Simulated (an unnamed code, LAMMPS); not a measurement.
**What do other settings change for liquid hydrogen fluoride at 273 K (98 atoms)?**

Density of this cell: 1.00 g/cm³. The cell holds 98 atoms: 49 F and 49 H. Cell: a = 11.756 Å, b = 11.756 Å, c = 11.756 Å, α = 90.0°, β = 90.0°, γ = 90.0°. 49 hydrogen fluoride placed at random, at 1 g/cm³; overlaps pushed apart, then 10 ps at 373 K with a harmonic two-site HF with charges of 0.5 e and a 12-6 site on F. Snapshot after 20 ps at 273 K and fixed volume.

Geometry: as built.

Reference run: Kohn-Sham DFT, PBE, PAW (set soft_2), plane waves (unnamed code), cutoff 420 eV, Γ point, fixed occupations.

```
r.m.s. force component                           : 0.6899 eV/Å
pressure                                         : 3.291 GPa
gap (highest filled to lowest empty level) : 7.103 eV
SCF cycles                                       : 9
time                                             : 7.7 s on 4 threads of Intel Xeon 6975P-C (Granite Rapids), shared host
```

**Question.** The same geometry is run again with each of these changes. How far do the results move, and how long does each run take?
- functional PBEsol
- cutoff 350 eV
- accuracy high
- functional LDA
- scf.convergence.dr2_threshold = 1e-11

Each row is set against the plane-wave reference (Kohn-Sham DFT, PBE, PAW (set soft_2), plane waves; r.m.s. force component 0.690 eV/Å). Energies are set beside the reference only for runs with its functional, potentials and electron count. The program adds a Pulay correction for the finite basis to its stress, so pressure follows the cutoff otherwise than in a code without one. Times are for 4 threads of Intel Xeon 6975P-C (Granite Rapids), shared host. The reference's time includes ELF and grids, which some other runs skip.

```csv
run,"Δ force, r.m.s. (meV/Å)",share of r.m.s. force (%),Δ energy (meV/atom),Δ pressure (GPa),Δ gap (eV),cycles,time,host memory (GiB)
reference,-,-,-,-,-,9,7.7 s,1.6
functional PBEsol,123,17.9,-,-0.460,0.123,9,7.1 s,1.7
cutoff 350 eV,9.39,1.36,61.8,-0.0327,-0.0012,8,5.4 s,1.3
accuracy high,0.009,0.0013,0,0,1.0e-4,11,8.6 s,1.8
functional LDA,253,36.7,-,-1.26,-0.0343,9,7.1 s,1.5
scf.convergence.dr2_threshold = 1e-11,0.009,0.0013,0,0,1.0e-4,13,8.5 s,1.7
```

Among the changes of functional, dispersion, potentials or spin set against this reference, functional LDA moves the forces most, by 253 meV/Å r.m.s. (37 %). Among numerical settings the force difference runs from 0.009 meV/Å (accuracy high) to 9.4 meV/Å (cutoff 350 eV). 

[Logs are printed without paths, hosts, clocks, repeated set-up lines and the standing remarks that a program may print on its own settings, such as how far it seeks lower states.]

[Hosts, paths, dates, database ids (printed as entryN), source tags and the programs' standing remarks are cut or masked in the printed files.]
